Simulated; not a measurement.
**What other settings do to the phonons of RbZnH3 (model cell, started as cubic perovskite with Zn in the octahedra)**

Aim: a phonon run on RbZnH3 (model cell, started as cubic perovskite with Zn in the octahedra) at the usual settings, then tests of other inputs against it.

Method: DFT PBEsol, scalar-relativistic, plane waves, PAW; PAW set soft_1.

Report form: the programs' logs are mostly left out.

The structure was built from a prototype and need not be the compound's stable phase.

**1. Starting point**

It takes space group Pm-3m (No. 221, cubic). Conventional cell: a = 3.891 Å, b = 3.891 Å, c = 3.891 Å, α = 90.00°, β = 90.00°, γ = 90.00°. Rb has 12 H at 2.75 Å nearest. Nearest to Zn lie 6 H at 1.95 Å. Nearest to H lie 2 Zn at 1.95 Å and 4 Rb at 2.75 Å and 8 H at 2.75 Å. Farther neighbours are not listed.

**2. Modes at Γ**

The cell comes from relaxations at this level that are not shown. The zone centre comes first: it holds the modes that light can see, as far as symmetry allows. No field response is asked, since the mesh shows no gap.

Input file input.yaml:

```yaml
crystal:
  lattice:
    - [3.8909810134, 0.0, 0.0]
    - [0.0, 3.8909810134, 0.0]
    - [0.0, 0.0, 3.8909810134]
  atoms:
    - { symbol: Rb, position: [0.0, 0.0, 0.0] }
    - { symbol: Zn, position: [0.5, 0.5, 0.5] }
    - { symbol: H, position: [0.5, 0.5, 0.0] }
    - { symbol: H, position: [0.5, 0.0, 0.5] }
    - { symbol: H, position: [0.0, 0.5, 0.5] }
kpoints:
  mp_grid: { grid: [12, 12, 12] }
hamiltonian:
  xc: pbesol
  pseudopotentials: { kind: paw, paw: { folder: soft_1 }, xc_functional: pbe }
scf:
  occupations: { method: methfessel_paxton, width: 0.2 }
output:
  eigenvalues: true
phonons:
  method: dfpt
```

The run is started by

```sh
$ dft run input.yaml --threads 4 --pin off --max-ram 16384MiB --backend cpu --events-out ev --progress --plain --runs-dir out
```

Elapsed: 37 s, on 4 threads of Arm Neoverse V2, shared host; peak memory 1.3 GiB; 2.4 min of CPU time.

This step gave:

| Property | Result |
| --- | --- |
| volume per atom | 11.78 Å³ |
| gap on the k-mesh | 0 eV |
| sum-rule residual before enforcement | 2.88e-5 eV/Å² |
| point group | m-3m |
| highest optical mode at the zone centre (no LO-TO term) | 978.5 cm⁻¹ |
| lowest optical zone-centre mode | 66.34 cm⁻¹ |

Patterns of degenerate modes are one choice out of their space. Modes at Γ, with each element's share of the kinetic energy:

| mode | frequency (cm⁻¹) | symmetry | Rb % | Zn % | H % |
| --- | --- | --- | --- | --- | --- |
| 1 | 0.0 | acoustic | 56 | 42 | 2 |
| 2 | 0.0 | acoustic | 56 | 42 | 2 |
| 3 | 0.0 | acoustic | 56 | 42 | 2 |
| 4 | 66.3 | T1u | 39 | 57 | 4 |
| 5 | 66.3 | T1u | 39 | 57 | 4 |
| 6 | 66.3 | T1u | 39 | 57 | 4 |
| 7 | 461.8 | T1u | 5 | 0 | 94 |
| 8 | 461.8 | T1u | 5 | 0 | 94 |
| 9 | 461.8 | T1u | 5 | 0 | 94 |
| 10 | 790.7 | T2u | 0 | 0 | 100 |
| 11 | 790.7 | T2u | 0 | 0 | 100 |
| 12 | 790.7 | T2u | 0 | 0 | 100 |
| 13 | 978.5 | T1u | 0 | 0 | 100 |
| 14 | 978.5 | T1u | 0 | 0 | 100 |
| 15 | 978.5 | T1u | 0 | 0 | 100 |

Displacements in mode 6 (66.3 cm⁻¹), the largest set to 1:
```
Rb1  0.00 -0.43  0.07
Zn2  0.00  0.60 -0.09
H3   0.00 -0.53  0.15
H4   0.00 -1.00  0.08
H5   0.00 -0.53  0.08
```

Displacements in mode 13 (978.5 cm⁻¹), the largest set to 1:
```
Rb1  0.00  0.00  0.00
Zn2  0.00  0.01  0.00
H3   0.00 -0.81 -0.35
H4   0.00  1.00  0.28
H5   0.00 -0.81  0.28
```

Before it was imposed, the acoustic sum rule was missed by 2.9e-5 eV/Å². Small misses are needed for a sound result but don't prove that mesh and cutoff are converged. The lowest optical mode is real, 66.3 cm⁻¹.

**3. Response at finite wavevector**

Stability and thermal properties need the whole zone. Linear response on a 4×4×4 q mesh gives force constants as far as a supercell of that size would.

input.yaml: that of step 2 with these lines changed.

```diff
@@ -22 +22,8 @@
   method: dfpt
+  qmesh: [4, 4, 4]
+  temperatures: { t_max: 1000, t_step: 50 }
+  qpath:
+    path:
+      - [[0.0, 0.0, 0.0], [0.0, 0.5, 0.0], [0.5, 0.5, 0.0], [0.0, 0.0, 0.0], [0.5, 0.5, 0.5], [0.0, 0.5, 0.0]]
+      - [[0.5, 0.5, 0.5], [0.5, 0.5, 0.0]]
+    npoints: 10
```

Wall time 16 min (4 threads); peak memory 3.9 GiB.

This step gave:

```yaml
sum_rule_residual_before_enforcement: 2.28e-5 eV/Å²
lowest_frequency_on_the_path: -907.0 cm⁻¹
highest_frequency_on_the_path_or_at_a_solved_wavevector: 1027 cm⁻¹
lowest_mode_on_the_q_mesh_acoustic_modes_at_gamma_apart: -907.0 cm⁻¹
```

Frequencies (cm⁻¹) solved at each irreducible wavevector; negative means imaginary. Frequencies by wavevector, by row:

| q in reciprocal lattice units | star | mode 1 | mode 2 | mode 3 | mode 4 | mode 13 | mode 14 | mode 15 |
| --- | --- | --- | --- | --- | --- | --- | --- | --- |
| 0 0 0 | 1 | 0 | 0 | 0 | 66.3 | 978.5 | 978.5 | 978.5 |
| 0 0 0.25 | 6 | 46.2 | 46.2 | 83.7 | 91.5 | 937.8 | 961.3 | 961.3 |
| 0 0 -0.5 | 3 | 51.2 | 51.2 | 111.3 | 111.3 | 907.9 | 940.4 | 940.4 |
| 0 0.25 0.25 | 12 | -134.6 | 49.5 | 63.2 | 104.3 | 883.1 | 936.1 | 948.4 |
| 0 0.25 -0.5 | 12 | -409.9 | 51.7 | 94.8 | 95.3 | 904.3 | 922.9 | 932.4 |
| 0 -0.5 -0.5 | 3 | -907 | 52.4 | 86 | 86 | 837.5 | 917.7 | 943.3 |
| 0.25 0.25 0.25 | 8 | -122.1 | -122.1 | 92.8 | 92.8 | 880 | 880 | 983.3 |
| 0.25 0.25 -0.5 | 12 | -457.2 | -153.9 | 96.3 | 100 | 887.5 | 919.3 | 987.6 |
| 0.25 -0.5 -0.5 | 6 | -784.1 | -218.7 | 104.1 | 104.1 | 891.3 | 925.4 | 999 |
| -0.5 -0.5 -0.5 | 1 | -724.4 | -724.4 | 123.4 | 123.4 | 906.4 | 906.4 | 1027 |

Symmetry leaves 10 wavevectors to solve. The lowest mode among them, the acoustic zeros apart, lies at q = (0, -0.5, -0.5) and is imaginary, 907.0i cm⁻¹, so the energy falls along it.

**4. Test: Fermi-Dirac smearing 1 eV**

The change under test: Fermi-Dirac smearing 1 eV. Smearing changes how the states near the Fermi level or the gap screen a displacement. Against the base run the input also has a 2×2×2 q mesh and a cap on SCF iterations.

input.yaml: that of step 3 with these lines changed.

```diff
@@ -17,3 +17,4 @@
 scf:
-  occupations: { method: methfessel_paxton, width: 0.2 }
+  occupations: { method: fermi_dirac, width: 1.0 }
+  max_iter: 70
 output:
@@ -22,3 +23,3 @@
   method: dfpt
-  qmesh: [4, 4, 4]
+  qmesh: [2, 2, 2]
   temperatures: { t_max: 1000, t_step: 50 }
```

Wall time 4 min (4 threads); peak memory 1.4 GiB.

The run was cut off at the time limit after its SCF cycle had converged; no result of it is taken.

The program's message: “Warning:”

The fault put into the input: a smearing of electronvolts.

**5. Test: symmetry off**

The change under test: symmetry off. The result should not change, only the cost. Against the base run the input also has no q mesh.

input.yaml, the sections that differ from step 4:

```yaml
crystal:
  lattice:
    - [3.8909810134, 0.0, 0.0]
    - [0.0, 3.8909810134, 0.0]
    - [0.0, 0.0, 3.8909810134]
  atoms:
    - { symbol: Rb, position: [0.0, 0.0, 0.0] }
    - { symbol: Zn, position: [0.5, 0.5, 0.5] }
    - { symbol: H, position: [0.5, 0.5, 0.0] }
    - { symbol: H, position: [0.5, 0.0, 0.5] }
    - { symbol: H, position: [0.0, 0.5, 0.5] }
  symmetry: { detect: false }
scf:
  occupations: { method: methfessel_paxton, width: 0.2 }
phonons:
  method: dfpt
# kpoints, hamiltonian, output: as in step 4
```

Wall time 4 min (4 threads); peak memory 2.7 GiB.

The run was cut off at the time limit after its SCF cycle had converged; no result of it is taken.

The program's message: “Warning:”

**6. Outcome**

```
highest optical mode at the zone centre (no LO-TO term), base : 978 cm⁻¹
lowest optical zone-centre mode, base                         : 66.3 cm⁻¹
```

With Fermi-Dirac smearing 1 eV the run was stopped at its time limit after 240 s, which says nothing on the setting. With symmetry off the run was stopped at its time limit after 240 s, which says nothing on the setting. The base run itself has imaginary modes: it ran to its end, but the structure is not a minimum. With no gap, or one that is small against the smearing, the frequencies hang on the k mesh and the smearing, most of all near Kohn anomalies. The PAW files were made for PBE and serve the other functionals too. A phonon run warned that its eigensolver left some bands unconverged in a pass. The starting cell was built on a prototype and not taken from a measurement, so the phase need not exist. These are harmonic frequencies at zero temperature: anharmonic shifts, linewidths and thermal expansion are left out.

[Logs are printed without paths, hosts, clocks, repeated set-up lines and the standing remarks that a program may print on its own settings, such as how far it seeks lower states.]

[Hosts, paths, dates, database ids (printed as entryN), source tags and the programs' standing remarks are cut or masked in the printed files.]
